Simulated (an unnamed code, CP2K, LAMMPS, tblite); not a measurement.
# CP2K runs on K+ BF4- in ethyl methyl carbonate at 400 K (186 atoms), part 2 of 2

How do the settings of CP2K change the result for K+ BF4- in ethyl methyl carbonate at 400 K (186 atoms)? A plane-wave run serves as the yardstick.

Program: CP2K 2026.2; the method stands at each step. Banners, paths, timers and routine set-up lines are dropped from the logs unmarked, and long logs keep their key lines alone; longer cuts are marked.

So far. Step 2 (PBE, DZVP-MOLOPT-SR, 600/50 Ry, diagonalisation): Forces lie 13 % from the reference's. Step 3 (GFN1-xTB, diagonalisation): Against the first run (13 %), the force difference from the reference is 35 % (47 SCF steps against 21); the model has changed, so this is no error of the program alone.

**4. PBE, SZV-MOLOPT-SR, 600/50 Ry, diagonalisation**

Method: Kohn-Sham DFT, PBE, GTH-PBE pseudopotentials, Gaussian and plane waves, SZV-MOLOPT-SR-GTH, diagonalisation.

Contents of input.inp:

```
&GLOBAL
  PROJECT cell
  RUN_TYPE ENERGY_FORCE
  PRINT_LEVEL LOW
&END GLOBAL
&FORCE_EVAL
  METHOD QS
  STRESS_TENSOR ANALYTICAL
  &DFT
    BASIS_SET_FILE_NAME BASIS_MOLOPT
    POTENTIAL_FILE_NAME GTH_POTENTIALS
    &MGRID
      CUTOFF 600
      REL_CUTOFF 50
      NGRIDS 5
    &END MGRID
    &QS
      EPS_DEFAULT 1.0E-12
    &END QS
    &SCF
      SCF_GUESS ATOMIC
      EPS_SCF 1.0E-06
      MAX_SCF 200
      ADDED_MOS 23
      &DIAGONALIZATION
        ALGORITHM STANDARD
      &END DIAGONALIZATION
      &SMEAR ON
        METHOD FERMI_DIRAC
        ELECTRONIC_TEMPERATURE [K] 580
      &END SMEAR
      &MIXING
        METHOD BROYDEN_MIXING
        ALPHA 0.3
        NBROYDEN 8
      &END MIXING
      &PRINT
        &RESTART OFF
        &END RESTART
      &END PRINT
    &END SCF
    &XC
      &XC_FUNCTIONAL PBE
      &END XC_FUNCTIONAL
    &END XC
    &PRINT
      &MULLIKEN ON
      &END MULLIKEN
      &HIRSHFELD ON
        SHAPE_FUNCTION DENSITY
      &END HIRSHFELD
      &MO ON
        EIGENVALUES T
        OCCUPATION_NUMBERS T
        MO_INDEX_RANGE 261 284
        &EACH
          QS_SCF 0
        &END EACH
        ADD_LAST NUMERIC
      &END MO
    &END PRINT
  &END DFT
  &SUBSYS
    &CELL
      A 12.91920 0.00000 0.00000
      B 0.00000 12.91920 0.00000
      C 0.00000 0.00000 12.91920
    &END CELL
    &TOPOLOGY
      COORD_FILE_NAME structure.xyz
      COORD_FILE_FORMAT XYZ
    &END TOPOLOGY
    &KIND C
      BASIS_SET SZV-MOLOPT-SR-GTH-q4
      POTENTIAL GTH-PBE-q4
    &END KIND
    &KIND O
      BASIS_SET SZV-MOLOPT-SR-GTH-q6
      POTENTIAL GTH-PBE-q6
    &END KIND
    &KIND H
      BASIS_SET SZV-MOLOPT-SR-GTH-q1
      POTENTIAL GTH-PBE-q1
    &END KIND
    &KIND B
      BASIS_SET SZV-MOLOPT-SR-GTH-q3
      POTENTIAL GTH-PBE-q3
    &END KIND
    &KIND F
      BASIS_SET SZV-MOLOPT-SR-GTH-q7
      POTENTIAL GTH-PBE-q7
    &END KIND
    &KIND K
      BASIS_SET SZV-MOLOPT-SR-GTH-q9
      POTENTIAL GTH-PBE-q9
    &END KIND
  &END SUBSYS
  &PRINT
    &FORCES ON
    &END FORCES
    &STRESS_TENSOR ON
    &END STRESS_TENSOR
  &END PRINT
&END FORCE_EVAL
```

Contents of structure.xyz:

```xyz
186

C 4.14254 4.71809 11.79717
C 4.39421 6.04438 12.55695
O 3.01470 6.52717 12.67115
C 2.53733 7.27739 11.60454
O 3.12968 7.50515 10.54995
O 1.30471 7.75578 11.90763
C 0.70461 8.36376 10.72513
H 3.96064 4.99896 10.70730
H 5.15734 4.11128 11.72185
H 3.32514 4.17561 12.28047
H 4.77933 5.65422 0.53821
H 4.98681 6.89872 12.06033
H 0.01021 9.08904 11.12007
H 0.06150 7.75217 10.05734
H 1.46323 8.95714 10.22283
C 3.74618 3.44400 3.10720
C 2.75476 4.45984 3.56299
O 1.40535 3.99410 3.58973
C 1.10395 2.97930 4.40454
O 1.78685 2.68681 5.36573
[... 162 atom lines left out ...]
F 4.31566 11.93915 7.40658
F 4.65350 10.50589 9.23813
F 6.56114 11.31011 8.09220
K 4.56681 1.55521 6.94782
```

Command:

```bash
> OMP_NUM_THREADS=2 cp2k.psmp -i input.inp > output.txt
```

Numbers of over 12 decimals in the logs are rounded to 6 here.

The program printed:

```text
CP2K| version string:                                       CP2K version 2026.2
 CP2K| Input file name                                                 input.inp
 GLOBAL| Basis set file name                                        BASIS_MOLOPT
 GLOBAL| Potential file name                                      GTH_POTENTIALS
[... lines left out ...]
 Number of electrons:                                                        544
[... lines left out ...]
  Step     Update method    Convergence         Total energy    Change
[... lines left out ...]
  *** SCF run converged in    24 steps ***
[... lines left out ...]
  Fermi energy:                                                 0.052296
  Total energy:                                             -1031.202407
  Total energy (extrapolated to T->0):                      -1031.202407
[... lines left out ...]
 MO| E(Fermi):            0.052296 a.u.          1.423047 eV
[... lines left out ...]
 ENERGY| Total FORCE_EVAL ( QS ) energy [hartree]          -1031.202427
[... lines left out ...]
 FORCES|      1  7.30564676E-02 -1.10485007E-02 -7.01645462E-02   1.01893966E-01
 FORCES|      2  3.12723867E-02 -9.24199029E-03 -6.01364576E-02   6.84088451E-02
 FORCES|      3 -3.77455373E-02  8.44074448E-03  6.59512716E-02   7.64561442E-02
[...]
FORCES|    185  4.84083354E-02 -8.27221858E-03 -2.43409815E-02   5.48113119E-02
 FORCES|    186 -6.79460862E-03  1.08136412E-03 -2.07157679E-03   7.18522686E-03
 FORCES| Sum    -2.32763683E-03 -5.55974124E-03 -1.32299180E-02
 FORCES| Total atomic force                                       1.45382030E-02
 STRESS| Analytical stress tensor [bar]
 STRESS|                        x                   y                   z
 STRESS|      x        1.33201914948E+05   8.45418399426E+03   1.69838286714E+04
 STRESS|      y        8.45418399426E+03   1.23630464695E+05   1.93669708693E+04
 STRESS|      z        1.69838286714E+04   1.93669708693E+04   8.78722319199E+04
 STRESS| 1/3 Trace                                             1.14901537188E+05
```

Numbers from this run, and their distance from the reference:

```
r.m.s. force component                           : 2.11 eV/Å
r.m.s. difference of force components            : 1854 meV/Å
longest difference of force vectors              : 9157 meV/Å
force difference over r.m.s. force               : 187.1 %
slope of forces against the reference's          : 1.016
correlation of force components                  : 0.4773
gap (highest filled to lowest empty level) : 4.155 eV
gap difference                                   : -0.8482 eV
pressure                                         : 11.49 GPa
pressure difference                              : 10.81 GPa
```

This is a coarse setting, run to see what it loses.

Against the first run (13 %), the force difference from the reference is 187 %, with 457 basis functions against 1651: the smaller basis costs accuracy.

The forces add up to 0.75 eV/Å instead of zero, usually a sign of too coarse a grid.

**5. RPBE, PBE potentials, DZVP-MOLOPT-SR, 600/50 Ry, diagonalisation**

Method: Kohn-Sham DFT, RPBE, GTH-PBE pseudopotentials, Gaussian and plane waves, DZVP-MOLOPT-SR-GTH, diagonalisation.

input.inp: that of step 4 with these lines changed.

```diff
@@ -42,3 +42,7 @@
     &XC
-      &XC_FUNCTIONAL PBE
+      &XC_FUNCTIONAL
+        &GGA_X_RPBE
+        &END GGA_X_RPBE
+        &GGA_C_PBE
+        &END GGA_C_PBE
       &END XC_FUNCTIONAL
@@ -68,8 +72,32 @@
     &END CELL
-    &TOPOLOGY
-      COORD_FILE_NAME structure.xyz
-      COORD_FILE_FORMAT XYZ
-    &END TOPOLOGY
+    &COORD
+      SCALED
+      C 0.32065 0.36520 0.91315
+      C 0.34013 0.46786 0.97196
+      O 0.23335 0.50523 0.98080
+      C 0.19640 0.56330 0.89824
+      O 0.24225 0.58093 0.81661
+      O 0.10099 0.60033 0.92170
+      C 0.05454 0.64739 0.83017
+      H 0.30657 0.38694 0.82879
+      H 0.39920 0.31823 0.90732
+      H 0.25738 0.32321 0.95056
+      H 0.36994 0.43766 0.04166
+      H 0.38600 0.53399 0.93352
+      H 0.00079 0.70353 0.86074
+      H 0.00476 0.60005 0.77848
+      H 0.11326 0.69332 0.79129
+      C 0.28997 0.26658 0.24051
+      C 0.21323 0.34521 0.27579
+      O 0.10878 0.30916 0.27786
+      C 0.08545 0.23061 0.34093
+      O 0.13831 0.20797 0.41533
+[... 162 atom lines left out ...]
+      F 0.33405 0.92414 0.57330
+      F 0.36020 0.81320 0.71507
+      F 0.50786 0.87545 0.62637
+      K 0.35349 0.12038 0.53779
+    &END COORD
     &KIND C
-      BASIS_SET SZV-MOLOPT-SR-GTH-q4
+      BASIS_SET DZVP-MOLOPT-SR-GTH-q4
       POTENTIAL GTH-PBE-q4
@@ -77,3 +105,3 @@
     &KIND O
-      BASIS_SET SZV-MOLOPT-SR-GTH-q6
+      BASIS_SET DZVP-MOLOPT-SR-GTH-q6
       POTENTIAL GTH-PBE-q6
@@ -81,3 +109,3 @@
     &KIND H
-      BASIS_SET SZV-MOLOPT-SR-GTH-q1
+      BASIS_SET DZVP-MOLOPT-SR-GTH-q1
       POTENTIAL GTH-PBE-q1
@@ -85,3 +113,3 @@
     &KIND B
-      BASIS_SET SZV-MOLOPT-SR-GTH-q3
+      BASIS_SET DZVP-MOLOPT-SR-GTH-q3
       POTENTIAL GTH-PBE-q3
@@ -89,3 +117,3 @@
     &KIND F
-      BASIS_SET SZV-MOLOPT-SR-GTH-q7
+      BASIS_SET DZVP-MOLOPT-SR-GTH-q7
       POTENTIAL GTH-PBE-q7
@@ -93,3 +121,3 @@
     &KIND K
-      BASIS_SET SZV-MOLOPT-SR-GTH-q9
+      BASIS_SET DZVP-MOLOPT-SR-GTH-q9
       POTENTIAL GTH-PBE-q9
```

The program printed:

```text
CP2K| version string:                                       CP2K version 2026.2
 CP2K| Input file name                                                 input.inp
 GLOBAL| Basis set file name                                        BASIS_MOLOPT
 GLOBAL| Potential file name                                      GTH_POTENTIALS
 GLOBAL| Run type                                                   ENERGY_FORCE
 GLOBAL| Total number of message passing processes                             1
 GLOBAL| Number of threads for this process                                    2
[... lines left out ...]
                        Smear method:                                FERMI_DIRAC
[... lines left out ...]
 Number of electrons:                                                        544
[... lines left out ...]
  Step     Update method    Convergence         Total energy    Change
[... lines left out ...]
  *** SCF run converged in    21 steps ***
[... lines left out ...]
  Fermi energy:                                                 0.046934
  Total energy:                                             -1036.614372
  Total energy (extrapolated to T->0):                      -1036.614372
[... lines left out ...]
 MO| E(Fermi):            0.046934 a.u.          1.277138 eV
[... lines left out ...]
    186       K      6       9.000          8.619                         0.381
  Total Charge                                                           -0.000
 !-----------------------------------------------------------------------------!
 ENERGY| Total FORCE_EVAL ( QS ) energy [hartree]          -1036.614379
 FORCES| Atomic forces [hartree/bohr]
 FORCES|   Atom     x               y               z               |f|
 FORCES|      1  6.29497192E-02  2.06661093E-03 -4.94508366E-02   8.00769834E-02
 FORCES|      2 -1.48245557E-02  1.16406702E-04 -5.75404436E-02   5.94195561E-02
 FORCES|      3 -1.86788614E-02  2.81030546E-02  4.23924520E-03   3.40095978E-02
[...]
FORCES|    185 -1.75010276E-02  3.20785918E-03 -9.32697567E-03   2.00890220E-02
 FORCES|    186 -6.98960429E-03  2.83722982E-05 -3.51156227E-03   7.82217634E-03
 FORCES| Sum    -8.71042211E-03 -1.04462138E-02 -1.60710890E-02
 FORCES| Total atomic force                                       2.10540908E-02
 STRESS| Analytical stress tensor [bar]
 STRESS|                        x                   y                   z
 STRESS|      x        2.15036278380E+04   5.15544868958E+02  -6.07038769752E+02
 STRESS|      y        5.15544868958E+02   2.41845030827E+04   9.25644731951E+03
 STRESS|      z       -6.07038769752E+02   9.25644731951E+03   1.58703721847E+04
 STRESS| 1/3 Trace                                             2.05195010351E+04
```

Against the reference:

- r.m.s. force component: 1.039 eV/Å
- r.m.s. difference of force components: 171.2 meV/Å
- longest difference of force vectors: 760.1 meV/Å
- force difference over r.m.s. force: 17.27 %
- slope of forces against the reference's: 1.034
- correlation of force components: 0.9869
- gap (highest filled to lowest empty level): 5.006 eV
- gap difference: 0.0032 eV
- pressure: 2.052 GPa
- pressure difference: 1.375 GPa

Against the first run (13 %), the force difference from the reference is 17 %; the model has changed, so this is no error of the program alone.

The forces add up to 1.1 eV/Å instead of zero, usually a sign of too coarse a grid.

**6. PBE, DZVP-MOLOPT-SR, 210/50 Ry, diagonalisation**

Method: Kohn-Sham DFT, PBE, GTH-PBE pseudopotentials, Gaussian and plane waves, DZVP-MOLOPT-SR-GTH, diagonalisation.

input.inp: that of step 5 with these lines changed.

```diff
@@ -12,5 +12,4 @@
     &MGRID
-      CUTOFF 600
+      CUTOFF 210
       REL_CUTOFF 50
-      NGRIDS 5
     &END MGRID
@@ -42,7 +41,3 @@
     &XC
-      &XC_FUNCTIONAL
-        &GGA_X_RPBE
-        &END GGA_X_RPBE
-        &GGA_C_PBE
-        &END GGA_C_PBE
+      &XC_FUNCTIONAL PBE
       &END XC_FUNCTIONAL
@@ -73,3 +68,2 @@
     &COORD
-      SCALED
 [... 186 atom lines left out: the same atoms as in the first run ...]
```

The program printed:

```text
CP2K| version string:                                       CP2K version 2026.2
 CP2K| Input file name                                                 input.inp
 GLOBAL| Basis set file name                                        BASIS_MOLOPT
 GLOBAL| Potential file name                                      GTH_POTENTIALS
[... lines left out ...]
 Number of electrons:                                                        544
[... lines left out ...]
  Step     Update method    Convergence         Total energy    Change
[... lines left out ...]
  *** SCF run converged in    21 steps ***
[... lines left out ...]
  Fermi energy:                                                 0.043682
  Total energy:                                             -1035.175025
  Total energy (extrapolated to T->0):                      -1035.175025
[... lines left out ...]
 MO| E(Fermi):            0.043682 a.u.          1.188651 eV
[... lines left out ...]
 ENERGY| Total FORCE_EVAL ( QS ) energy [hartree]          -1035.175037
[... lines left out ...]
 FORCES|      1  6.29109654E-02  4.48022224E-03 -4.79077147E-02   7.92023427E-02
 FORCES|      2 -1.71979893E-02 -3.07343284E-04 -5.77185773E-02   6.02270658E-02
 FORCES|      3 -1.92195711E-02  3.17867890E-02  5.48266203E-03   3.75479887E-02
[...]
FORCES|    185 -2.36670442E-02  1.01581236E-02  9.46450186E-03   2.74389003E-02
 FORCES|    186 -5.62821442E-03 -3.58053872E-05 -1.32016570E-03   5.78108269E-03
 FORCES| Sum     7.29691044E-02  1.70452871E-03 -4.57272915E-02
 FORCES| Total atomic force                                       8.61300226E-02
 STRESS| Analytical stress tensor [bar]
 STRESS|                        x                   y                   z
 STRESS|      x        1.42828485464E+04   6.47931930389E+02  -6.11783968635E+02
 STRESS|      y        6.47931930389E+02   1.63452571958E+04   9.03550233742E+03
 STRESS|      z       -6.11783968635E+02   9.03550233742E+03   9.94180403050E+03
 STRESS| 1/3 Trace                                             1.35233032576E+04
```

Compared with the plane-wave run:

```
r.m.s. force component                           : 1.033 eV/Å
r.m.s. difference of force components            : 164.2 meV/Å
longest difference of force vectors              : 1548 meV/Å
force difference over r.m.s. force               : 16.57 %
slope of forces against the reference's          : 1.029
correlation of force components                  : 0.9877
gap (highest filled to lowest empty level) : 5.01 eV
gap difference                                   : 0.0067 eV
pressure                                         : 1.352 GPa
pressure difference                              : 0.6753 GPa
energy less the same-level run's                 : -3.391 meV/atom
r.m.s. force difference from the same-level run  : 126.1 meV/Å
```

This is a coarse setting, run to see what it loses.

Against the first run (13 %), the force difference from the reference is 17 %: the grid matters here.

The difference per atom is largest on F (1.1 eV/Å on average, against 0.42 on O). The forces add up to 4.4 eV/Å instead of zero, usually a sign of too coarse a grid.

**7. Side by side**

Differences are against the plane-wave reference, forces as r.m.s. over components; share is that over the reference's r.m.s. force, slope the least-squares factor from reference forces to these. Total energies of different programs have different zeros and aren't compared.

```tsv
run	Δ force, r.m.s. (meV/Å)	share (%)	slope	Δ pressure (GPa)	Δ gap (eV)	cores	CPU time	memory (GiB)
reference	-	-	-	-	-	4	2.8 min	3.0
CP2K PBE, DZVP-MOLOPT-SR, 600/50 Ry, diagonalisation	124	12.5	1.026	0.644	0.0049	2	-	-
CP2K GFN1-xTB, diagonalisation	344	34.7	0.983	-2.75	-	2	-	-
CP2K PBE, SZV-MOLOPT-SR, 600/50 Ry, diagonalisation (coarse)	1854	187	1.016	10.8	-0.848	2	-	-
CP2K RPBE, PBE potentials, DZVP-MOLOPT-SR, 600/50 Ry, diagonalisation	171	17.3	1.034	1.38	0.0032	2	-	-
CP2K PBE, DZVP-MOLOPT-SR, 210/50 Ry, diagonalisation (coarse)	164	16.6	1.029	0.675	0.0067	2	-	-
```

Rows marked coarse were listed beforehand as settings not expected to be converged; some can still land near the reference.

CPU time is summed over cores on a shared host, where runs went side by side, so it is rough. Memory under MPI is the largest rank's times the ranks.

Mean charges by element (e), by run and scheme:

```tsv
run	scheme	C	O	H	B	F	K
reference	Löwdin	-0.01	-0.32	+0.20	+0.88	-0.39	+0.87
CP2K PBE, DZVP-MOLOPT-SR, 600/50 Ry, diagonalisation	Mulliken	-0.03	-0.18	+0.08	+0.40	-0.31	+0.64
CP2K PBE, DZVP-MOLOPT-SR, 600/50 Ry, diagonalisation	Hirshfeld	+0.02	-0.13	+0.04	+0.24	-0.19	+0.37
CP2K GFN1-xTB, diagonalisation	Mulliken	+0.25	-0.45	+0.05	+0.77	-0.40	+0.43
CP2K RPBE, PBE potentials, DZVP-MOLOPT-SR, 600/50 Ry, diagonalisation	Mulliken	-0.01	-0.18	+0.07	+0.42	-0.32	+0.68
CP2K RPBE, PBE potentials, DZVP-MOLOPT-SR, 600/50 Ry, diagonalisation	Hirshfeld	+0.02	-0.13	+0.04	+0.25	-0.19	+0.38
```

The reference's Löwdin charges lack the electrons that the projection spills, 0.038 e an atom on average.

Within one program, basis, potentials and functional, energies share a zero. Each run against its twin at the usual cutoff or grid and solver:

```tsv
run	twin	Δ energy (meV/atom)	Δ force, r.m.s. (meV/Å)
CP2K PBE, DZVP-MOLOPT-SR, 210/50 Ry, diagonalisation	DZVP-MOLOPT-SR, 600/50 Ry, diagonalisation	-3.39	126
```

**8. Results**

```json
{
 "nearest in forces": "CP2K PBE, DZVP-MOLOPT-SR, 600/50 Ry, diagonalisation, 13 %"
}
```

In words: The PBE run in local orbitals, coarse settings apart, differs by 13 % (CP2K PBE, DZVP-MOLOPT-SR, 600/50 Ry, diagonalisation); basis, grid and potentials can all enter. Tight binding differs by 35 % (CP2K GFN1-xTB, diagonalisation); it is another model, with fitted parameters of its own, and the xTB methods hold dispersion. Rows with another functional or a dispersion term differ by 17 % (CP2K RPBE, PBE potentials, DZVP-MOLOPT-SR, 600/50 Ry, diagonalisation), which mixes the change of model with differences of basis and potentials, some of them made for another functional. Runs with settings chosen to be coarse differ by 17 % (CP2K PBE, DZVP-MOLOPT-SR, 210/50 Ry, diagonalisation) to 187 % (CP2K PBE, SZV-MOLOPT-SR, 600/50 Ry, diagonalisation), their programs' other errors included. CP2K GFN1-xTB, diagonalisation: its pressure misses by -2.7 GPa. At the same functional, gaps differ from the reference's 5.00 eV by between -0.85 and +0.01 eV. In pressure, CP2K PBE, SZV-MOLOPT-SR, 600/50 Ry, diagonalisation misses by +10.8 GPa, at the same functional. Charges hang on model, scheme and program or settings: among these rows the mean for B runs from +0.24 to +0.88 e. Periodic xTB results under one method name differ between programs and library versions. The network of contacts between molecules at the start is that of the classical potential that made the cell, and needn't be the one that DFT or experiment would give. The reference's PBE has no dispersion term, which matters for the binding between molecules or layers. The density was typed from a rule of thumb and may lie off the real one at this temperature. The electronic-structure runs sample only Γ, in a cell whose shortest periodic width is 13 Å.

[Also dropped from logs without a mark: logging warnings of Python, and SIESTA's first energy breakdown and zero terms.]

[Logs are printed without paths, hosts, clocks, repeated set-up lines and the standing remarks that a program may print on its own settings, such as how far it seeks lower states.]

[Hosts, paths, dates, database ids (printed as entryN), source tags and the programs' standing remarks are cut or masked in the printed files.]
